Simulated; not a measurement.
Entries from a set of simulations; values are calculated unless marked as measured.

**1T-ZnBr2 monolayer in a perpendicular field**

The cell holds 3 atoms: 2 Br and 1 Zn. Its edges and angles: a = 3.586 Å, b = 3.586 Å, c = 20.973 Å, α = 90.0°, β = 90.0°, γ = 120.0°. Vacuum lies along c.

* method: plane-wave DFT, RPBE-D3(BJ), built-in PAW (set soft_1); PAW set soft_1 (and 5 further levels or steps)
* program: unnamed code
* settings of one run: cutoff 420 eV, 18×18×1 k-mesh, smearing width 0.02585 eV, 1 layers, stack 1T-ZnBr2 monolayer, PAW set soft 1
* cost: 13 runs, 5.8 min in all on 4 threads of AMD EPYC 7571, shared host (the runs of this entry)
* notes: The program’s warnings: xc potential rough in thin density. Semilocal functionals give gaps that are too small, and excitons are not included. The field series itself is without spin-orbit coupling. RPBE with D3(BJ) overbinds, and the relaxed cell is some per cent too small.
* gap without field: 3.59 eV
* ionisation energy, upper face: 6.56 eV
* electron affinity, upper face: 2.96 eV
* equivalent conductor thickness, atoms held: 4.66 Å
* equivalent conductor thickness, atoms relaxed: 4.90 Å
* largest split over 2k that stays linear in k at -0.2 V/Å: 1.24 eV Å

The induced dipole equals that of a perfect conductor 4.66 Å thick, while the outer atoms lie 2.97 Å apart; an out-of-plane ε follows only once a thickness t is chosen, by 1 − 1/ε = 4.66 Å / t. The gap stays within 0.01 eV of 3.59 eV over the fields run, up to 0.25 V/Å in size.

[Hosts, paths, dates, database ids (printed as entryN), source tags and the programs' standing remarks are cut or masked in the printed files.]

[Maps of the electrostatic potential energy from the program leave out the sawtooth potential of an applied field or a dipole correction, so their vacuum need not be flat; planar profiles and work functions include it.]
